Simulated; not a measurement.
**Binding across the interface in graphene, 3 layers (486 atoms)**

Aim: the interaction energy between the two parts of graphene, 3 layers (486 atoms) and its distance dependence.

Program: an electronic-structure code. Level of theory: Kohn-Sham DFT, revPBE+D3(BJ), PAW (set soft_2), plane waves. Results are calculated unless marked as measured.

## Step 1: The structure

The cell holds 486 atoms: 486 C. Cell: a = 22.140 Å, b = 22.140 Å, c = 18.820 Å, α = 90.0°, β = 90.0°, γ = 120.0°. It derives from C (graphene). 3 layers of graphene (a = 2.46 Å), 9 x 9 cells, every second layer slid by 0.333 of a1 + 2 a2; facing planes 3.52, 3.3 Å apart; 12 Å of vacuum. Regions: layer 1, 162 atoms (162 C); layer 2, 162 atoms (162 C); layer 3, 162 atoms (162 C). Vacuum lies along c.

## Step 2: Single point at the start

A single point comes first, to see the forces before anything moves.

input.yaml reads:

```yaml
crystal:
  lattice:
    - [22.14, 0.0, 0.0]
    - [-11.07, 19.1738, 0.0]
    - [0.0, 0.0, 18.82]
  atoms:
    - { symbol: C, position: [0.03622, 0.07368, 0.31823] }
    - { symbol: C, position: [0.07446, 0.03731, 0.31909] }
    - { symbol: C, position: [0.037, 0.18492, 0.3195] }
    - { symbol: C, position: [0.07461, 0.14805, 0.31829] }
    - { symbol: C, position: [0.0369, 0.29619, 0.31821] }
    - { symbol: C, position: [0.07268, 0.25875, 0.31837] }
    - { symbol: C, position: [0.03689, 0.40711, 0.31818] }
    - { symbol: C, position: [0.0744, 0.37051, 0.31878] }
    - { symbol: C, position: [0.03627, 0.51712, 0.31828] }
    - { symbol: C, position: [0.07445, 0.48131, 0.31912] }
    - { symbol: C, position: [0.03721, 0.62977, 0.31858] }
    - { symbol: C, position: [0.0749, 0.59302, 0.31883] }
    - { symbol: C, position: [0.03808, 0.74208, 0.31893] }
    - { symbol: C, position: [0.07411, 0.70451, 0.31787] }
    - { symbol: C, position: [0.03619, 0.85144, 0.31915] }
    - { symbol: C, position: [0.07387, 0.8143, 0.31901] }
    - { symbol: C, position: [0.0363, 0.96277, 0.3184] }
    - { symbol: C, position: [0.0746, 0.92602, 0.31911] }
    - { symbol: C, position: [0.14786, 0.07386, 0.31913] }
    - { symbol: C, position: [0.18393, 0.03519, 0.31837] }
    - { symbol: C, position: [0.14816, 0.18507, 0.3189] }
    - { symbol: C, position: [0.18501, 0.14782, 0.31854] }
    - { symbol: C, position: [0.1483, 0.29576, 0.31938] }
    - { symbol: C, position: [0.185, 0.25912, 0.31897] }
    - { symbol: C, position: [0.14828, 0.40808, 0.31949] }
    - { symbol: C, position: [0.18567, 0.37081, 0.31939] }
    - { symbol: C, position: [0.14832, 0.51873, 0.31827] }
    - { symbol: C, position: [0.18553, 0.48155, 0.3191] }
    - { symbol: C, position: [0.14771, 0.62995, 0.31909] }
    - { symbol: C, position: [0.18535, 0.59303, 0.31937] }
    - { symbol: C, position: [0.14765, 0.73994, 0.31863] }
    - { symbol: C, position: [0.18563, 0.70339, 0.31877] }
    [... 448 atom lines left out ...]
    - { symbol: C, position: [0.92553, 0.74049, 0.68106] }
    - { symbol: C, position: [0.96205, 0.70334, 0.68104] }
    - { symbol: C, position: [0.92557, 0.85259, 0.68059] }
    - { symbol: C, position: [0.96384, 0.81488, 0.68108] }
    - { symbol: C, position: [0.92578, 0.96275, 0.68135] }
    - { symbol: C, position: [0.96341, 0.92643, 0.68119] }
kpoints:
  mp_grid: { grid: [3, 3, 1] }
hamiltonian:
  xc: revpbe
  dispersion: d3bj
scf:
  occupations: { method: gaussian, width: 0.025 }
output:
  forces: true
```

Started as:

```console
dft run input.yaml --threads 32 --pin off --max-ram 143360MiB --backend cuda --events-out ev --progress --plain --runs-dir out
```

Numbers of over 12 decimals in the logs are rounded to 6 here.

What it wrote:

```text
[...]
Pseudopotentials: kind: paw
Pseudopotential: C, paw, valence charge 4, recommended cutoff 420 eV (normal), C.paw
[... 5 lines on functional and potentials left out ...]
GPU FFT provider: cuFFT
GPU libraries: cuBLAS 13.8.1, cuFFT 12.4.0, cuSOLVER 12.3.2
GPU matrix products: emulated (plane waves: as basis.precision tells), large ones in fixed point in workspaces of 1.00 GiB
Crystal: 486 atoms, lattice volume = 7989.239 Å³
Basis set: ecut = 420 eV, 156147 PW (Γ), exchange–correlation on 300×300×256 points (8 copies of the dense FFT grid, shifted against one another)
Bands: 1458, of which v1, the nominal top of the filled ones, is band 972 counted from 1 (971 counted from 0)
Symmetry: 1 space group operations
Space group: P1 (ITA 1), of the structure as read, at distance tolerance 2.0e-4 Å
k-points: 5 of 9 (time reversal used)
[... 4 lines on functional and potentials left out ...]
Initial density: superposition of atomic densities (neutral atoms: chi_scale 0, normalization atom), corrected by the library's trained network
Initial wavefunctions: pseudopotential atomic-orbital guess
GPU buffer pool allocated for 2880000 grid points (all kernels)
GPU transforms: local potential and band sums: pruned to the plane-wave sphere, on 150×150×125
GPU projectors: on the FFT box's points about the atoms, with room for 2447010 of them (8 bands a pass); a geometry past the room, sums that fail their trial, or a want of GPU memory keeps the tables, and a block in half precision can take them where they are the faster
[...]
SCF iter   1: F=—  HF=-122540.200825 eV  |F-HF|=—  |Δ(HF+E_count)|=         —  Δρ=2.83e-3  dr2=7.94e-1  ethr=1.77e-3  ⟨swp⟩=7.0  Hψ=37006  notcnv=0  defer=1886
preconditioner: auto → Resta (q_TF=auto, 2.156 Å⁻¹)  ε∞=2.4  [insulator: Δε(μ)=0.059 eV  Ē_g=15.420 eV  σ=0.025 eV  W_gap=0.91  n_scr=1350 (ndim 8)  ℏωp=18.3 eV  f_vac=0.454  D(μ)=3.56/eV (n_scr^D=0)  ε∞_Penn≈2.4  vacuum switching on, ρ_ref=1.7e-2 e/Å³]
[...]
SCF iter   9: F=—  HF=-122540.174456 eV  |F-HF|=—  |Δ(HF+E_count)|=   3.99e-6  Δρ=1.29e-6  dr2=5.58e-7  ethr=9.15e-11  ⟨swp⟩=2.0  Hψ=8470  notcnv=0  defer=2391
SCF iter  10: F=-122540.174456 eV  HF=-122540.174456 eV  |F-HF|=1.27e-8  |Δ(HF+E_count)|=   2.59e-7  Δρ=4.50e-7  dr2=5.10e-8  ethr=5.14e-12  ⟨swp⟩=2.0  Hψ=19588  notcnv=0
SCF 1 converged in 10 iterations: F = -122540.174456 eV  dr2 = 5.10e-8
[...]
SCF converged after 10 iterations
Free energy (F): -122540.174456 eV
Harris-Foulkes:  -122540.174456 eV  (|F-HF|=1.27e-8)
Internal energy: -122540.164356 eV  (E = F + TS)
E sigma→0 (E₀):  -122540.169406 eV
Entropy (-TS):   -0.010100 eV (-0.021 meV/atom)
Fermi energy:    1.885008 eV
--- Per-component energies (eV) ---
[...]
Σ components = -122540.174456   (vs F -122540.174456, Δ=0.00e0)
--- Forces (eV/Å), atoms counted from 1 ---
[... 486 lines of forces left out ...]
  max |Σ_I F_I| component: 5.36e-4 eV/Å
```

The job ended after 23 s (1 × NVIDIA GB200 with 32 threads of Arm Neoverse V2, shared host; peak memory 2.9 GiB).

The program notes that it cut back its plan to fit the GPU's memory.

The r.m.s. force at the start is 0.61 eV/Å.

## Step 3: Relaxation

With the cell held, the atoms are moved downhill towards a nearby minimum.

input.yaml reads:

```yaml
crystal:
  lattice:
    - [22.14, 0.0, 0.0]
    - [-11.07, 19.1738, 0.0]
    - [0.0, 0.0, 18.82]
  atoms:
    [... the 486 atom lines of step 2 ...]
kpoints:
  mp_grid: { grid: [3, 3, 1] }
hamiltonian:
  xc: revpbe
  dispersion: d3bj
scf:
  occupations: { method: gaussian, width: 0.025 }
output:
  forces: true
relax:
  f_tol: 0.05
  max_steps: 120
```

What it wrote:

```text
[...]
Crystal: 486 atoms, lattice volume = 7989.239 Å³
Basis set: ecut = 420 eV, 156147 PW (Γ), exchange–correlation on 300×300×256 points (8 copies of the dense FFT grid, shifted against one another)
Bands: 1458, of which v1, the nominal top of the filled ones, is band 972 counted from 1 (971 counted from 0)
Symmetry: 1 space group operations
[...]
k-points: 5 of 9 (time reversal used)
[...]
SCF iter   1: F=—  HF=-122540.200830 eV  |F-HF|=—  |Δ(HF+E_count)|=         —  Δρ=2.83e-3  dr2=7.94e-1  ethr=1.77e-3  ⟨swp⟩=7.0  Hψ=37006  notcnv=0  defer=1886
[...]
SCF iter   3: F=—  HF=-122540.173891 eV  |F-HF|=—  |Δ(HF+E_count)|=   1.63e-3  Δρ=5.84e-4  dr2=2.69e-2  ethr=1.11e-5  ⟨swp⟩=2.0  Hψ=9798  notcnv=0  defer=2391
[...]
SCF iter   7: F=-122540.174452 eV  HF=-122540.174447 eV  |F-HF|=5.09e-6  |Δ(HF+E_count)|=   8.67e-7  Δρ=6.83e-6  dr2=6.31e-6  ethr=3.22e-9  ⟨swp⟩=2.0  Hψ=20903  notcnv=0
SCF 1 converged in 7 iterations: F = -122540.174452 eV  dr2 = 6.31e-6
[...]
relax step   1: F+E_penalty+E_count = -122540.17445230 eV  Δ(F+E_penalty+E_count) = +0.000e0 eV  max|allowed force component| = 2.639e0 eV/Å  Δτ_max = 0.0000 Å  (7 SCF iters, dr2 threshold 6.25e-5 eV, accepted)
[...]
relax step   2: F+E_penalty+E_count = -122544.03491063 eV  Δ(F+E_penalty+E_count) = -3.860e0 eV  max|allowed force component| = 1.215e0 eV/Å  Δτ_max = 0.1934 Å  (10 SCF iters, dr2 threshold 1.00e-4 eV, accepted)
[...]
relax step   3: F+E_penalty+E_count = -122544.88109407 eV  Δ(F+E_penalty+E_count) = -8.462e-1 eV  max|allowed force component| = 3.410e-2 eV/Å  Δτ_max = 0.0478 Å  (7 SCF iters, dr2 threshold 9.23e-5 eV, accepted)
[...]
relax step   4: F+E_penalty+E_count = -122544.88114085 eV  Δ(F+E_penalty+E_count) = -4.678e-5 eV  max|allowed force component| = 3.403e-2 eV/Å  Δτ_max = 0.0000 Å  (5 SCF iters, accepted)
[...]
relax step   5: F+E_penalty+E_count = -122544.89634568 eV  Δ(F+E_penalty+E_count) = -1.520e-2 eV  max|allowed force component| = 4.832e-2 eV/Å  Δτ_max = 0.0818 Å  (10 SCF iters, accepted)
SCF converged after 10 iterations
Free energy (F): -122544.896346 eV
[...]
Internal energy: -122544.886696 eV  (E = F + TS)
E sigma→0 (E₀):  -122544.891521 eV
Entropy (-TS):   -0.009650 eV (-0.020 meV/atom)
Fermi energy:    1.864350 eV
[...]
Σ components = -122544.896346   (vs F -122544.896346, Δ=0.00e0)
--- Forces (eV/Å), atoms counted from 1 ---
[... 486 lines of forces left out ...]
  max |Σ_I F_I| component: 8.53e-4 eV/Å
--- Relaxed structure (5 steps of the walk, 5 accepted, 0 SCFs on fresh bases) ---
  F+E_penalty+E_count = -122544.89634568 eV   max|allowed force component| = 4.832e-2 eV/Å
  atoms:
[... 486 atom lines left out ...]
```

It took 93 s on 1 × NVIDIA GB200 with 32 threads; peak memory 3.9 GiB.

The relaxation converged after 5 steps, 4.72 eV below its start, with a largest force component of 0.048 eV/Å.

## Step 4: Single point at the relaxed geometry

The electronic structure is read at the final geometry, in a run of its own.

input.yaml reads:

```yaml
crystal:
  lattice:
    - [22.14, 0.0, 0.0]
    - [-11.07, 19.1738, 0.0]
    - [0.0, 0.0, 18.82]
  atoms:
    - { symbol: C, position: [0.03699, 0.0741, 0.33205] }
    - { symbol: C, position: [0.07404, 0.03706, 0.33202] }
    - { symbol: C, position: [0.037, 0.18521, 0.33198] }
    - { symbol: C, position: [0.07405, 0.14817, 0.33207] }
    - { symbol: C, position: [0.03703, 0.29632, 0.3321] }
    - { symbol: C, position: [0.07403, 0.25927, 0.33211] }
    [... 474 atom lines left out ...]
    - { symbol: C, position: [0.92596, 0.74072, 0.6712] }
    - { symbol: C, position: [0.963, 0.70369, 0.6712] }
    - { symbol: C, position: [0.92596, 0.85186, 0.67115] }
    - { symbol: C, position: [0.96303, 0.81481, 0.67111] }
    - { symbol: C, position: [0.92598, 0.96297, 0.67106] }
    - { symbol: C, position: [0.96302, 0.92593, 0.67103] }
kpoints:
  mp_grid: { grid: [3, 3, 1] }
hamiltonian:
  xc: revpbe
  dispersion: d3bj
scf:
  occupations: { method: gaussian, width: 0.025 }
output:
  forces: true
  populations: true
  dos:
    method: { smearing: { sigma: 0.1 } }
    de: 0.1
    projected: { site_lists: { C: [C] } }
  eigenvalues: true
  write_density: true
  write_potential: true
  volumetric_format: npy
  elf: true
```

What it wrote:

```text
[...]
GPU FFT provider: cuFFT
GPU libraries: cuBLAS 13.8.1, cuFFT 12.4.0, cuSOLVER 12.3.2
[...]
Crystal: 486 atoms, lattice volume = 7989.239 Å³
Basis set: ecut = 420 eV, 156147 PW (Γ), exchange–correlation on 300×300×256 points (8 copies of the dense FFT grid, shifted against one another)
Bands: 1458, of which v1, the nominal top of the filled ones, is band 972 counted from 1 (971 counted from 0)
Symmetry: 1 space group operations
[...]
k-points: 5 of 9 (time reversal used)
[...]
GPU buffer pool allocated for 2880000 grid points (all kernels)
[...]
SCF iter   1: F=—  HF=-122544.877020 eV  |F-HF|=—  |Δ(HF+E_count)|=         —  Δρ=2.85e-3  dr2=6.71e-1  ethr=1.77e-3  ⟨swp⟩=8.0  Hψ=38031  notcnv=0  defer=1775
[...]
SCF iter  10: F=-122544.896190 eV  HF=-122544.896189 eV  |F-HF|=2.14e-7  |Δ(HF+E_count)|=   3.07e-7  Δρ=1.02e-6  dr2=8.33e-8  ethr=5.14e-12  ⟨swp⟩=38.2  Hψ=112202  notcnv=0
SCF 1 converged in 10 iterations: F = -122544.896190 eV  dr2 = 8.33e-8
[...]
WARN: The output density's exchange-correlation potential varies sharply where the density is thin. Do not read a vacuum level from v_tot or v_xc, or from such a field of the output density. On a cell that repeats whose density bears no net charge and no dipole along the vacuum's axis use v_es (v_loc + v_h of the components); [...]
SCF converged after 10 iterations
Free energy (F): -122544.896190 eV
[...]
Internal energy: -122544.886536 eV  (E = F + TS)
E sigma→0 (E₀):  -122544.891363 eV
Entropy (-TS):   -0.009654 eV (-0.020 meV/atom)
Fermi energy:    1.864372 eV
[...]
--- Forces (eV/Å), atoms counted from 1 ---
[... 486 lines of forces left out ...]
  max |Σ_I F_I| component: 4.94e-4 eV/Å
--- Band table (eV; the first three rows and the last of 5) ---
--- Löwdin populations: 486 sites ---
  site symbol       q [e]
[... 486 lines, one an atom, left out ...]
  spilling = 0.009195 (of n_electrons = 1944.000000)
```

Run time: 55 s. Hardware: 1 × NVIDIA GB200 with 32 threads; peak memory 16 GiB; 2.6 min of CPU time.

The program notes that it cut back its work space to fit the memory limit and the exchange-correlation potential is rough where the density is thin.

The run gave:

* free energy: -122544.8962 eV
* free energy per atom: -252.1500 eV/atom
* SCF cycles: 10
* r.m.s. force component: 0.0153 eV/Å
* longest force: 0.06038 eV/Å
* Fermi energy: 1.864 eV
* levels partly filled by over 2 per cent: 8
* potential in mid-vacuum, over the Fermi level: 4.178 eV
* potential 4.5 Å over the upper face: 4.179 eV
* potential 4.5 Å under the lower face: 4.177 eV
* spilling of the projection: 0.009195

The mean of these charges, 0.037 e, is only the charge that the projection spills.

Löwdin charges by element (they lack the spilled electrons, 0.037 e an atom on average):

```
element  coordination  atoms  mean charge (e)  spread   least    most
      C           all    486           0.0368  0.0051  0.0266  0.0417
```

By region:

```
 region  atoms  mean length of the force (eV/Å)
layer 1    162                            0.022
layer 2    162                            0.023
layer 3    162                            0.027
```

States in the cell by windows of 1 eV, zero at the Fermi level; some projections on atomic orbitals stand beside the total:

```
from (eV)  to (eV)  total    C p   C s
      -14      -13   53.1   29.6  22.9
      -13      -12   90.2   60.3  28.8
      -12      -11   78.6   52.3  25.6
      -11      -10   76.5   56.7  19.1
      -10       -9   98.3   79.2  18.2
       -9       -8   98.5   84.0  13.5
       -8       -7  152.7  138.0  12.9
       -7       -6  219.3  208.9   8.2
       -6       -5  176.1  170.0   5.1
       -5       -4  143.1  140.2   2.2
       -4       -3  133.3  132.0   0.7
       -3       -2  103.5  103.1   0.0
       -2       -1   58.2   58.0   0.0
       -1        0   14.9   14.8   0.0
        0        1   14.1   13.9   0.0
        1        2   81.1   78.3   0.0
        2        3   81.0   78.0   0.0
        3        4   74.3   57.2   0.0
        4        5   85.4   48.2   0.0
```

Between -20 and -14 eV lie 448 more states.

Not all projections were asked for or kept, so they needn't add up to the total.

The levels nearest the highest filled one (over half full), pooled over k-points and spins:

```
level less the highest filled one (eV)  occupation
                                -0.302           2
                                -0.302           2
                               -0.0077        1.62
                               -0.0075        1.61
                               -2.0e-4        1.35
                                     0        1.34
                                0.0125       0.787
                                0.0126       0.783
                                0.0277       0.259
                                0.0279       0.254
                                 0.412           0
                                 0.412           0
```

Planar average of the electrostatic potential energy along the normal, with the Fermi level as zero, after a running mean with a triangular window 4 Å wide at its base:

```
height (Å)  potential energy (eV)
       0.0                   4.18
       0.6                   4.18
       1.0                   4.18
       1.6                   4.18
       2.2                   4.18
       2.6                   4.17
       3.2                   4.12
       3.7                   3.94
       4.3                   2.52
       4.9                  -1.11
       5.3                  -4.36
       5.9                  -8.25
       6.5                  -8.93
       6.9                  -6.79
       7.5                  -4.05
       7.9                  -3.60
       8.5                  -5.30
       9.1                  -8.49
       9.6                  -9.21
      10.1                  -6.64
      10.7                  -4.11
      11.2                  -3.83
      11.8                  -5.67
      12.2                  -8.09
      12.8                  -9.05
      13.4                  -5.87
      13.8                  -2.64
      14.4                   1.44
      15.0                   3.68
      15.4                   4.07
      16.0                   4.17
      16.5                   4.18
      17.1                   4.18
      17.6                   4.18
      18.1                   4.18
      18.7                   4.18
```

No gap is quoted, since levels at the Fermi energy are partly filled. Löwdin charges run from +0.03 to +0.04 e, about a mean that is the spilled charge alone. Within 0.4 eV of the Fermi level the largest share is C p (100 % of the projected weight). The potential stands 4.18 eV above the Fermi level over the upper face and 4.18 eV under the lower one, a reading of the work function, with no dipole correction.

## Step 5: The lower part alone

The lower part (layer 1 and layer 2) is solved alone, atoms held, in the same cell.

input.yaml reads:

```yaml
crystal:
  lattice:
    - [22.14, 0.0, 0.0]
    - [-11.07, 19.1738, 0.0]
    - [0.0, 0.0, 18.82]
  atoms:
    - { symbol: C, position: [0.03699, 0.0741, 0.33205] }
    - { symbol: C, position: [0.07404, 0.03706, 0.33202] }
    - { symbol: C, position: [0.037, 0.18521, 0.33198] }
    - { symbol: C, position: [0.07405, 0.14817, 0.33207] }
    - { symbol: C, position: [0.03703, 0.29632, 0.3321] }
    - { symbol: C, position: [0.07403, 0.25927, 0.33211] }
    [... 312 atom lines left out ...]
    - { symbol: C, position: [0.96297, 0.81477, 0.50243] }
    - { symbol: C, position: [2.0e-05, 0.77774, 0.50241] }
    - { symbol: C, position: [0.96298, 0.92589, 0.50239] }
    - { symbol: C, position: [0.99999, 0.88884, 0.50242] }
    - { symbol: C, position: [0.96294, 0.03696, 0.50232] }
    - { symbol: C, position: [0.0, 0.99996, 0.50233] }
kpoints:
  mp_grid: { grid: [3, 3, 1] }
hamiltonian:
  xc: revpbe
  dispersion: d3bj
scf:
  occupations: { method: gaussian, width: 0.025 }
output:
  forces: true
  eigenvalues: true
  write_density: true
  write_potential: true
  volumetric_format: npy
```

What it wrote:

```text
[...]
GPU FFT provider: cuFFT
GPU libraries: cuBLAS 13.8.1, cuFFT 12.4.0, cuSOLVER 12.3.2
[...]
Crystal: 324 atoms, lattice volume = 7989.239 Å³
Basis set: ecut = 420 eV, 156147 PW (Γ), exchange–correlation on 300×300×256 points (8 copies of the dense FFT grid, shifted against one another)
Bands: 972, of which v1, the nominal top of the filled ones, is band 648 counted from 1 (647 counted from 0)
Symmetry: 1 space group operations
[...]
k-points: 5 of 9 (time reversal used)
[...]
GPU buffer pool allocated for 2880000 grid points (all kernels)
[...]
SCF iter   1: F=—  HF=-81692.135394 eV  |F-HF|=—  |Δ(HF+E_count)|=         —  Δρ=2.28e-3  dr2=5.60e-1  ethr=1.77e-3  ⟨swp⟩=8.0  Hψ=25866  notcnv=0  defer=1250
[...]
SCF iter   7: F=—  HF=-81692.091048 eV  |F-HF|=—  |Δ(HF+E_count)|=   1.54e-5  Δρ=1.84e-6  dr2=3.17e-7  ethr=2.65e-10  ⟨swp⟩=2.0  Hψ=6513  notcnv=0  defer=1589
SCF iter   8: F=-81692.091050 eV  HF=-81692.091049 eV  |F-HF|=1.14e-7  |Δ(HF+E_count)|=   1.33e-6  Δρ=7.03e-7  dr2=5.86e-8  ethr=7.72e-12  ⟨swp⟩=42.8  Hψ=78333  notcnv=0
SCF 1 converged in 8 iterations: F = -81692.091050 eV  dr2 = 5.86e-8
[...]
SCF converged after 8 iterations
Free energy (F): -81692.091050 eV
[...]
Internal energy: -81692.084785 eV  (E = F + TS)
E sigma→0 (E₀):  -81692.087918 eV
Entropy (-TS):   -0.006264 eV (-0.019 meV/atom)
Fermi energy:    -0.142503 eV
[...]
Σ components = -81692.091050   (vs F -81692.091050, Δ=0.00e0)
--- Forces (eV/Å), atoms counted from 1 ---
[... 324 lines of forces left out ...]
  max |Σ_I F_I| component: 1.45e-4 eV/Å
--- Band table (eV; the first three rows and the last of 5) ---
```

Run time: 30 s. Hardware: 1 × NVIDIA GB200 with 32 threads; peak memory 3.1 GiB; 1.8 min of CPU time.

(Continued in part 2 of 3.)

[Logs are printed without paths, hosts, clocks, repeated set-up lines and the standing remarks that a program may print on its own settings, such as how far it seeks lower states.]

[Hosts, paths, dates, database ids (printed as entryN), source tags and the programs' standing remarks are cut or masked in the printed files.]
